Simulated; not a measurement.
## Bands, cutoff and cost in G0W0 for InAs (honeycomb monolayer)

How do accuracy and time trade against each other in G0W0 on InAs (honeycomb monolayer)?

Calculated with an electronic-structure code; G0W0 on PBE, plane waves, PAW; PAW set soft_1.

## 1. The structure

The cell holds 2 atoms: 1 In and 1 As. Cell: a = 4.359 Å, b = 4.359 Å, c = 24.500 Å, α = 90.0°, β = 90.0°, γ = 120.0°. Vacuum lies along c.

The structure was relaxed with PBE. The runs that relaxed it are not among those shown. The Coulomb interaction is cut off across the vacuum.

## 2. 128 empty bands, screening to 27 eV

Now the one-shot GW correction: screening in the RPA, then the self-energy of the levels asked for. This step takes PAW set soft_1 files.

The input, input.yaml:

```yaml
crystal:
  lattice:
    - [4.3594394178, 0.0, 0.0]
    - [-2.1797197089, 3.7753852821, 0.0]
    - [0.0, 0.0, 24.5]
  atoms:
    - { symbol: In, position: [0.3333333333, 0.6666666667, 0.4864945699] }
    - { symbol: As, position: [0.6666666667, 0.3333333333, 0.5135054301] }
  periodic: [true, true, false]
kpoints:
  mp_grid: { grid: [6, 6, 1] }
hamiltonian:
  xc: pbe
  pseudopotentials: { kind: paw, paw: { folder: soft_1 } }
scf:
  occupations: { method: fixed }
gw:
  n_empty_bands: 128
  ecut_chi: 27.0
  qp_bands: [v2, c2]
  qp_kpoints: band_edges
  screening: { model: contour_deformation }
```

The run is started by

```
> dft run input.yaml --threads 4 --pin off --max-ram 17510MiB --backend cpu --events-out ev --progress --plain --runs-dir out
```

Numbers of over 12 decimals in the logs are rounded to 6 here.

The log of the run:

```text
Engine: dft, aarch64-unknown-linux-gnu
Pseudopotentials: kind: paw
Pseudopotential: In, paw, valence charge 13, recommended cutoff 420 eV (normal), soft_1/In.paw
Pseudopotential: As, paw, valence charge 15, recommended cutoff 420 eV (normal), soft_1/As.paw
Functional definition: PBE
  parameter kappa = 0.804
  parameter beta = 0.066725
  exchange = pbe_x(kappa = kappa, mu = beta*pi^2/3)
  correlation = pbe_c(beta = beta)
Crystal: 2 atoms, lattice volume = 403.235 Å³
Basis set: ecut = 420 eV, 7947 PW (Γ)
Bands: 18, of which v1, the nominal top of the filled ones, is band 14 counted from 1 (13 counted from 0)
Symmetry: 6 space group operations
Space group: P3m1 (ITA 156), of the structure as read, at distance tolerance 7.4e-5 Å
k-points: 7 of 36 (time reversal used)
Non-local potential: In, projectors of the file, l = 0: 2, l = 1: 2, l = 2: 2, l = 3: 1
Non-local potential: As, projectors of the file, l = 0: 2, l = 1: 2, l = 2: 3, l = 3: 1
PAW form: soft (Blöchl's): semilocal exchange-correlation on the pseudo side does not see the compensation charge
PAW one-centre angular grid: In, 590 points (default); XC on 64 Gauss nodes
PAW one-centre angular grid: As, 590 points (default); XC on 64 Gauss nodes
Initial density: superposition of atomic densities (neutral atoms: chi_scale 0, normalization atom)
Initial wavefunctions: pseudopotential atomic-orbital guess
Functional: x = pbe(κ = 0.804, μ = 0.219515), c = pbe(β = 0.066725)
SCF iter   1: F=—  HF=-10454.167111 eV  |F-HF|=—  |Δ(HF+E_count)|=         —  Δρ=1.27e-2  dr2=1.79e0  ethr=3.10e-3  ⟨swp⟩=5.6  Hψ=637  notcnv=0  defer=14
preconditioner: auto → Resta (q_TF=auto, 1.749 Å⁻¹)  ε∞=1.3  [insulator: Δε(μ)=1.054 eV  Ē_g=13.546 eV  n_scr=42 (ndim 8)  ℏωp=7.8 eV  f_vac=0.781  ε∞_Penn≈1.3  vacuum switching on, ρ_ref=1.3e-2 e/Å³]
SCF iter   2: F=—  HF=-10453.918286 eV  |F-HF|=—  |Δ(HF+E_count)|=   2.49e-1  Δρ=7.66e-3  dr2=1.09e0  ethr=3.10e-3  ⟨swp⟩=4.1  Hψ=301  notcnv=0  defer=14
SCF iter   3: F=—  HF=-10453.749986 eV  |F-HF|=—  |Δ(HF+E_count)|=   1.68e-1  Δρ=4.01e-3  dr2=1.39e-1  ethr=3.10e-3  ⟨swp⟩=4.4  Hψ=285  notcnv=0  defer=14
SCF iter   4: F=—  HF=-10453.729693 eV  |F-HF|=—  |Δ(HF+E_count)|=   2.03e-2  Δρ=1.54e-3  dr2=9.79e-3  ethr=4.96e-4  ⟨swp⟩=3.4  Hψ=237  notcnv=0  defer=14
SCF iter   5: F=—  HF=-10453.729229 eV  |F-HF|=—  |Δ(HF+E_count)|=   4.64e-4  Δρ=3.31e-4  dr2=2.95e-4  ethr=3.49e-5  ⟨swp⟩=3.4  Hψ=230  notcnv=0  defer=14
SCF iter   6: F=—  HF=-10453.729403 eV  |F-HF|=—  |Δ(HF+E_count)|=   1.74e-4  Δρ=9.17e-5  dr2=1.85e-5  ethr=1.05e-6  ⟨swp⟩=2.9  Hψ=263  notcnv=0  defer=14
SCF iter   7: F=—  HF=-10453.729417 eV  |F-HF|=—  |Δ(HF+E_count)|=   1.45e-5  Δρ=2.96e-5  dr2=3.49e-6  ethr=6.59e-8  ⟨swp⟩=2.7  Hψ=251  notcnv=0  defer=14
SCF iter   8: F=—  HF=-10453.729416 eV  |F-HF|=—  |Δ(HF+E_count)|=   1.51e-6  Δρ=5.81e-6  dr2=8.75e-8  ethr=3.57e-10  ⟨swp⟩=11.9  Hψ=829  notcnv=0
SCF iter   9: F=-10453.729416 eV  HF=-10453.729416 eV  |F-HF|=2.70e-8  |Δ(HF+E_count)|=   7.52e-8  Δρ=1.43e-6  dr2=1.91e-8  ethr=3.13e-10  ⟨swp⟩=3.3  Hψ=365  notcnv=0
SCF 1 converged in 9 iterations: F = -10453.729416 eV  dr2 = 1.91e-8
  greatest PAW one-centre occupation: 0.999 electrons in one spin orbital (limit 2), on the As atom at site 1 (counted from 0), in its partial waves of l = 2
NSCF: frozen V_eff on 7 k-points
G₀W₀ screening: q 1/7
[... further progress lines ...]
SCF converged after 9 iterations
Free energy (F): -10453.729416 eV
Harris-Foulkes:  -10453.729416 eV  (|F-HF|=2.70e-8)
Internal energy: -10453.729416 eV  (E = F + TS)
E sigma→0 (E₀):  -10453.729416 eV
Fermi energy:    -5.027091 eV
--- Per-component energies (eV) ---
  E_band       = -655.297688
  E_kinetic    = 313.568569
  E_local      = -26776.437108  (includes V_loc(G=0)·N_el)
  E_nonlocal   = -66.455771
  E_hartree    = 13211.736226
  E_xc         = -212.006006
  E_vxc        = -161.137562  (∫ρ·V_xc dr)
  E_paw        = -6221.985219  (= ΣΔE_a)
  E_vpaw       = -388.306235  (= ΣTr[D̂ρ^β])
  E_aug_tail   = 0.000148  (compensation charges beyond the density's cutoff)
  E_ewald      = 9297.849745
  E_smearing   = -0.000000  (= −TS)
  E_closure    = -0.000000  (closes the sum)
  Σ components = -10453.729416   (vs F -10453.729416, Δ=0.00e0)
--- Band table (eV; the first three rows and the last of 7) ---
  k-point 0: bands = [... 10 lower, -15.3580, -7.2610, -5.0271, -5.0271, -4.2261, -1.7992 (-1.7993°), -0.2440, -0.0483]
  k-point 1: bands = [... 10 lower, -15.1551, -7.7087, -6.1264, -5.4064, -2.9705, -1.6135 (-1.6135°), -0.3717, 0.0459]
  k-point 2: bands = [... 10 lower, -14.6527, -9.2127, -5.9936, -5.8595, -2.9313, -1.9763, 0.1287, 0.9136]
  k-point 6: bands = [... 10 lower, -14.1425, -9.9895, -7.5405, -5.0330, -3.2192, 0.0895, 0.6352, 1.1710]
  ° read free of the cell's end (the report's vacuum.weakly_bound_levels)
--- G₀W₀: contour deformation, 7 samples at zero and on the imaginary axis and 3 off it, 36 q-points, 128 empty bands' worth ---
  eigenvalues of the whole cell's RPA ε∞ on this k-mesh (on a slab, of 1 + 4πα/V) = 1.1264, 7.6152, 7.6152; static W/v taken at q = 0 is 0.365918
  bands read: the sum over 142 bands ends inside a degenerate multiplet in 1 slot, whose members it reads at an even weight; the widest, k=0: bands 142 to 143 (counted from 1) at 1/2 each
  gw.qp_kpoints: band_edges: 6 of 7 stored k-points solved, in 1 pass; an edge of the gap read off the rows below is read off those points alone
    valence top: of the k-points left out ik 4 came nearest to being solved in a further pass, in band 14 (counted from 1, as in the quasiparticle table): it holds the edge there only if its correction is more favourable than any solved in that band by at least 0.922 eV; those differ by 0.219 eV
    conduction bottom: of the k-points left out ik 4 came nearest to being solved in a further pass, in band 15 (counted from 1, as in the quasiparticle table): it holds the edge there only if its correction is more favourable than any solved in that band by at least 1.578 eV; those differ by 0.128 eV
  `?` marks the rows in doubt; gw_qp.tsv's column doubts and the gw_qp event give each row's grounds
    ik  band        ε_KS         Σx   Σc(E_QP)       V_xc       Z   E_QP_lin       E_QP  E_QP is
     0    13     -5.0271   -16.0347     1.6253   -14.4646  0.6389    -4.9723    -4.9719  root
     0    14     -5.0271   -16.0347     1.6253   -14.4646  0.6389    -4.9723    -4.9719  root
     0    15     -4.2261    -9.7358    -2.5621   -12.8648  0.6536    -3.5861    -3.6593  root
     0    16     -1.7992    -3.7032    -2.5501    -6.4868  0.6666    -1.5574    -1.5657  root
     1    13     -6.1264   -13.6177     2.0350   -11.4288  0.6070    -6.2820    -6.2803  root
     1    14     -5.4064   -15.7207     1.7487   -13.9891  0.6329    -5.3894    -5.3893  root
     1    15     -2.9705    -9.3366    -2.8626   -12.7684  0.6377    -2.3274    -2.4012  root
     1    16     -1.6135    -4.8739    -2.8637    -8.0716  0.6527    -1.2601    -1.2795  root
     2    13     -5.9936   -15.4264     2.0041   -13.3931  0.6210    -6.0230    -6.0229  root
     2    14     -5.8595   -13.1696     1.9573   -11.0483  0.5990    -6.0275    -6.0235  root ?
     2    15     -2.9313    -8.3446    -3.0088   -11.8836  0.6347    -2.3422    -2.4012  root
     2    16     -1.9763    -5.8843    -3.2271    -9.4872  0.6463    -1.5702    -1.6005  root
     3    13     -6.2366   -15.3311     2.1160   -13.1731  0.6155    -6.2782    -6.2785  root
     3    14     -5.4481   -13.4907     1.7481   -11.6303  0.6117    -5.5622    -5.5605  root
     3    15     -3.3013    -7.7918    -2.8103   -11.0739  0.6412    -2.7868    -2.8296  root
     3    16     -2.2868    -6.1678    -3.2300    -9.7773  0.6492    -1.8828    -1.9074  root
     5    13     -6.9250   -14.7542     2.3270   -12.3332  0.5913    -7.0202    -7.0190  root ?
     5    14     -5.3634   -13.4518     1.7350   -11.5923  0.6131    -5.4899    -5.4878  root
     5    15     -3.0199    -7.2774    -2.9215   -10.6626  0.6341    -2.5157    -2.5563  root
     5    16     -1.1290    -7.1129    -3.5559   -11.1476  0.6272    -0.6063    -0.6502  root
     6    13     -7.5405   -14.4954     2.6609   -11.7147  0.5689    -7.6620    -7.6602  root ?
     6    14     -5.0330   -13.8420     1.6507   -12.1004  0.6178    -5.1250    -5.1240  root
     6    15     -3.2192    -6.7374    -2.9296   -10.1081  0.6396    -2.7424    -2.7780  root
     6    16      0.0895    -3.7336    -3.2142    -7.1026  0.6665     0.2459     0.2442  root
```

Wall time 41 s (4 threads of Arm Neoverse V1, shared host); peak memory 1.4 GiB; 2.3 min of CPU time.

The column dr2 measures how far the density is from self-consistency, as an energy; F and HF (Harris–Foulkes) agree once it is small.

This step gave:

```
bands summed                                 : 142
plane waves in the screening matrix          : 123
q-points in the mesh                         : 36
G0W0 gap on the mesh                         : 1.313 eV
k of the valence top                         : 0, 0, 0
k of the conduction bottom                   : 0, 0, 0
starting gap on the mesh                     : 0.8010 eV
Z at the valence top                         : 0.6389
Z at the conduction bottom                   : 0.6536
least direct G0W0 gap on the computed points : 1.313 eV
```

The gap on the mesh goes from 0.80 eV to 1.31 eV, a correction of +0.51 eV. Between the two edge states, bare exchange in place of the xc potential would open the gap by 4.70 eV, and correlation takes back 4.19 eV.

## 3. 363 empty bands, screening to 54 eV

Another rung: the empty bands reach about as high as the screening cutoff, so the two stay in balance.

Edit input.yaml of step 2 so:

```diff
@@ -17,4 +17,4 @@
 gw:
-  n_empty_bands: 128
-  ecut_chi: 27.0
+  n_empty_bands: 363
+  ecut_chi: 54.0
   qp_bands: [v2, c2]
```

The log of the run:

```text
[...]
Crystal: 2 atoms, lattice volume = 403.235 Å³
Basis set: ecut = 420 eV, 7947 PW (Γ)
Bands: 18, of which v1, the nominal top of the filled ones, is band 14 counted from 1 (13 counted from 0)
[... 1 set-up line as in the run before ...]
[...]
k-points: 7 of 36 (time reversal used)
[...]
SCF iter   1: F=—  HF=-10454.167111 eV  |F-HF|=—  |Δ(HF+E_count)|=         —  Δρ=1.27e-2  dr2=1.79e0  ethr=3.10e-3  ⟨swp⟩=5.6  Hψ=637  notcnv=0  defer=14
[...]
SCF iter   9: F=-10453.729416 eV  HF=-10453.729416 eV  |F-HF|=2.70e-8  |Δ(HF+E_count)|=   7.52e-8  Δρ=1.43e-6  dr2=1.91e-8  ethr=3.13e-10  ⟨swp⟩=3.3  Hψ=365  notcnv=0
SCF 1 converged in 9 iterations: F = -10453.729416 eV  dr2 = 1.91e-8
[...]
NSCF: frozen V_eff on 7 k-points
G₀W₀ screening: q 1/7
[... further progress lines ...]
SCF converged after 9 iterations
Free energy (F): -10453.729416 eV
[...]
Internal energy: -10453.729416 eV  (E = F + TS)
E sigma→0 (E₀):  -10453.729416 eV
Fermi energy:    -5.027091 eV
[...]
--- Band table (eV; the first three rows and the last of 7) ---
  k-point 0: bands = [... 10 lower, -15.3580, -7.2610, -5.0271, -5.0271, -4.2261, -1.7992 (-1.7993°), -0.2440, -0.0483]
  k-point 1: bands = [... 10 lower, -15.1551, -7.7087, -6.1264, -5.4064, -2.9705, -1.6135 (-1.6135°), -0.3717, 0.0459]
  k-point 2: bands = [... 10 lower, -14.6527, -9.2127, -5.9936, -5.8595, -2.9313, -1.9763, 0.1287, 0.9136]
  k-point 6: bands = [... 10 lower, -14.1425, -9.9895, -7.5405, -5.0330, -3.2192, 0.0895, 0.6352, 1.1710]
  ° read free of the cell's end (the report's vacuum.weakly_bound_levels)
[...]
0    13     -5.0271   -16.0347     1.3363   -14.4646  0.6347    -5.2688    -5.2609  root
     0    14     -5.0271   -16.0347     1.3363   -14.4646  0.6347    -5.2688    -5.2609  root
     0    15     -4.2261    -9.7358    -2.7626   -12.8648  0.6500    -3.8380    -3.8597  root
     0    16     -1.7992    -3.7032    -2.6593    -6.4868  0.6674    -1.6729    -1.6750  root
     1    13     -6.1264   -13.6177     1.8456   -11.4288  0.6074    -6.4904    -6.4697  root
     1    14     -5.4064   -15.7207     1.4730   -13.9891  0.6293    -5.6749    -5.6650  root
     1    15     -2.9705    -9.3366    -3.0629   -12.7684  0.6345    -2.5783    -2.6015  root
     1    16     -1.6135    -4.8739    -3.0120    -8.0716  0.6503    -1.4226    -1.4278  root
[...]
2    14     -5.8595   -13.1696     1.7742   -11.0483  0.5957    -6.2280    -6.2067  root ?
[...]
5    13     -6.9250   -14.7542     2.1125   -12.3332  0.5888    -7.2502    -7.2335  root ?
[...]
5    16     -1.1290    -7.1129    -3.7453   -11.1476  0.6265    -0.8274    -0.8397  root
     6    13     -7.5405   -14.4954     2.4718   -11.7147  0.5687    -7.8634    -7.8493  root ?
     6    14     -5.0330   -13.8420     1.4394   -12.1004  0.6127    -5.3497    -5.3353  root
     6    15     -3.2192    -6.7374    -3.1262   -10.1081  0.6387    -2.9659    -2.9747  root
     6    16      0.0895    -3.7336    -3.3153    -7.1026  0.6597     0.1434     0.1432  root
```

It took 3.2 min on 4 threads; peak memory 3.5 GiB.

This step gave:

```
bands summed                                 : 377
plane waves in the screening matrix          : 383
q-points in the mesh                         : 36
G0W0 gap on the mesh                         : 1.401 eV
k of the valence top                         : 0, 0, 0
k of the conduction bottom                   : 0, 0, 0
starting gap on the mesh                     : 0.8010 eV
Z at the valence top                         : 0.6347
Z at the conduction bottom                   : 0.6500
least direct G0W0 gap on the computed points : 1.401 eV
```

Against the run with 6×6×1 mesh, 128 empty bands, screening to 27 eV, PAW set soft_1 files, the gap moves by +0.09 eV.

## 4. 781 empty bands, screening to 90 eV

Edit input.yaml of step 3 so:

```diff
@@ -16,5 +16,6 @@
   occupations: { method: fixed }
+  convergence: { dr2_threshold: 1.0e-10 }
 gw:
-  n_empty_bands: 363
-  ecut_chi: 54.0
+  n_empty_bands: 781
+  ecut_chi: 90.0
   qp_bands: [v2, c2]
```

The log of the run:

```text
[...]
Crystal: 2 atoms, lattice volume = 403.235 Å³
Basis set: ecut = 420 eV, 7947 PW (Γ)
Bands: 18, of which v1, the nominal top of the filled ones, is band 14 counted from 1 (13 counted from 0)
[... 1 set-up line as in the run before ...]
[...]
k-points: 7 of 36 (time reversal used)
[...]
5    16     -1.1289    -7.1129    -3.8734   -11.1475  0.6247    -0.9643    -0.9677  root
     6    13     -7.5404   -14.4954     2.3526   -11.7148  0.5657    -7.9978    -7.9684  root ?
     6    14     -5.0330   -13.8419     1.3009   -12.1004  0.6108    -5.5102    -5.4736  root
     6    15     -3.2192    -6.7374    -3.2402   -10.1081  0.6380    -3.0865    -3.0887  root
     6    16      0.0896    -3.7336    -3.3731    -7.1025  0.6547     0.0853     0.0853  root
[key lines of the parts left out:]
SCF converged after 11 iterations
Free energy (F): -10453.729416 eV
Fermi energy:    -5.027021 eV
```

Run time: 19 min. Hardware: 4 threads; peak memory 9.7 GiB.

This step gave:

- bands summed: 795
- plane waves in the screening matrix: 799
- G0W0 gap on the mesh: 1.430 eV
- k of the valence top: 0, 0, 0
- k of the conduction bottom: 0, 0, 0
- starting gap on the mesh: 0.8010 eV
- least direct G0W0 gap on the computed points: 1.430 eV

Against the run with 6×6×1 mesh, 363 empty bands, screening to 54 eV, PAW set soft_1 files, the gap moves by +0.03 eV.

## 5. Changing the k mesh: 3×3×1 mesh, 363 empty bands, screening to 54 eV, PAW set soft_1 files

A second mesh at equal bands and cutoff isolates the sampling error. Bands and cutoff differ from the step before, so it is read against an earlier run that matches them.

input.yaml, the sections that differ from step 4:

```yaml
kpoints:
  mp_grid: { grid: [3, 3, 1] }
scf:
  occupations: { method: fixed }
gw:
  n_empty_bands: 363
  ecut_chi: 54.0
  qp_bands: [v2, c2]
  qp_kpoints: band_edges
  screening: { model: contour_deformation }
# crystal, hamiltonian: as in step 4
```

The log of the run:

```text
[...]
Crystal: 2 atoms, lattice volume = 403.235 Å³
Basis set: ecut = 420 eV, 7947 PW (Γ)
Bands: 18, of which v1, the nominal top of the filled ones, is band 14 counted from 1 (13 counted from 0)
[... 1 set-up line as in the run before ...]
[...]
k-points: 3 of 9 (time reversal used)
[...]
1    15     -2.8620    -8.1472    -3.5370   -11.8386  0.6313    -2.7052    -2.7076  root
     1    16     -1.9256    -5.7592    -3.6942    -9.4715  0.6656    -1.9074    -1.9075  root
     2    13     -7.4542   -14.4097     2.5876   -11.6926  0.5556    -7.5862    -7.5836  root ?
     2    14     -4.9544   -13.9067     1.7121   -12.0647  0.6104    -5.0862    -5.0844  root
     2    15     -3.1687    -6.5797    -3.4170   -10.0651  0.6406    -3.0999    -3.1003  root
     2    16      0.1362    -3.7096    -3.4926    -7.0481  0.6824    -0.0163    -0.0179  root
[key lines of the parts left out:]
SCF converged after 8 iterations
Free energy (F): -10453.483353 eV
Fermi energy:    -4.928210 eV
```

Run time: 56 s. Hardware: 4 threads; peak memory 2.6 GiB; 3.4 min of CPU time.

This step gave:

* bands summed: 377
* plane waves in the screening matrix: 383
* G0W0 gap on the mesh: 1.109 eV
* k of the valence top: 0, 0, 0
* k of the conduction bottom: 0, 0, 0
* starting gap on the mesh: 0.7565 eV
* least direct G0W0 gap on the computed points: 1.109 eV

Against the run with 6×6×1 mesh, 363 empty bands, screening to 54 eV, PAW set soft_1 files, the gap moves by −0.29 eV, while the start moved by −0.04 eV.

## 6. Side by side

Times are wall times on 4 threads of Arm Neoverse V1, shared host. The host was busy with other work, so they are no guide to cost.

| mesh | files | frequency | bands summed | cutoff (eV) | start (eV) | G0W0 (eV) | time | host memory (GiB) |
| --- | --- | --- | --- | --- | --- | --- | --- | --- |
| 6×6×1 | PAW set soft_1 | contour deformation | 142 | 27 | 0.801 | 1.313 | 41 s | 1.4 |
| 6×6×1 | PAW set soft_1 | contour deformation | 377 | 54 | 0.801 | 1.401 | 3.2 min | 3.5 |
| 6×6×1 | PAW set soft_1 | contour deformation | 795 | 90 | 0.801 | 1.430 | 19 min | 9.7 |
| 3×3×1 | PAW set soft_1 | contour deformation | 377 | 54 | 0.756 | 1.109 | 56 s | 2.6 |

The parts of the quasiparticle energy at the two band edges (eV; QP = start + Σx + Σc − Vxc):

| run | edge | start | Σx | Σc | Vxc | Z | QP |
| --- | --- | --- | --- | --- | --- | --- | --- |
| 142 bands | valence top | -5.03 | -16.03 | 1.63 | -14.46 | 0.64 | -4.97 |
| 142 bands | conduction bottom | -4.23 | -9.74 | -2.56 | -12.86 | 0.65 | -3.66 |
| 377 bands | valence top | -5.03 | -16.03 | 1.34 | -14.46 | 0.63 | -5.26 |
| 377 bands | conduction bottom | -4.23 | -9.74 | -2.76 | -12.86 | 0.65 | -3.86 |
| 795 bands | valence top | -5.03 | -16.03 | 1.15 | -14.46 | 0.63 | -5.45 |
| 795 bands | conduction bottom | -4.23 | -9.74 | -2.92 | -12.86 | 0.65 | -4.02 |

## 7. What came out

| Item | Value |
| --- | --- |
| 142 bands, 27 eV | 1.313 eV |
| 377 bands, 54 eV | 1.401 eV |
| 795 bands, 90 eV | 1.430 eV |
| estimated limit in bands and cutoff | 1.46 eV |
| mesh and start | 6×6×1, PBE |

What this shows: A line in one over the bands through the two highest rungs gives 1.46 eV, +0.03 eV from the top rung; the pair below gives 1.45 eV, in fair agreement. The rungs stand 0.14 eV (142 bands), 0.05 eV (377 bands) and 0.03 eV (795 bands) from it. From 142 to 795 bands the gap moves by +0.12 eV while the time grows 28-fold. Σc changes by −0.48 eV at the valence top and −0.36 eV at the conduction bottom, so the levels themselves move more than the gap between them. On the 3×3×1 mesh in place of 6×6×1 the gap differs by −0.29 eV, of which −0.04 eV is already in the start. The cheapest rung within 0.1 eV of this estimate is that with 377 bands (3.2 min). The mesh in the plane is coarse for a sheet; gap and any exciton binding can still move on denser ones. The many-body steps are scalar-relativistic: spin-orbit coupling is not in them.

[Paths, hosts, dates, memory and timing lines, banners, echoed tables and standing remarks are left out of the program output.]

[Logs are printed without paths, hosts, clocks, repeated set-up lines and the standing remarks that a program may print on its own settings, such as how far it seeks lower states.]

[Runs of the session that timed out or met a known fault of the program may be left out.]

[Cells called generated may have been cut or substituted from an entry of the Crystallography Open Database or the Materials Project.]

[Hosts, paths, dates, database ids (printed as entryN), source tags and the programs' standing remarks are cut or masked in the printed files.]
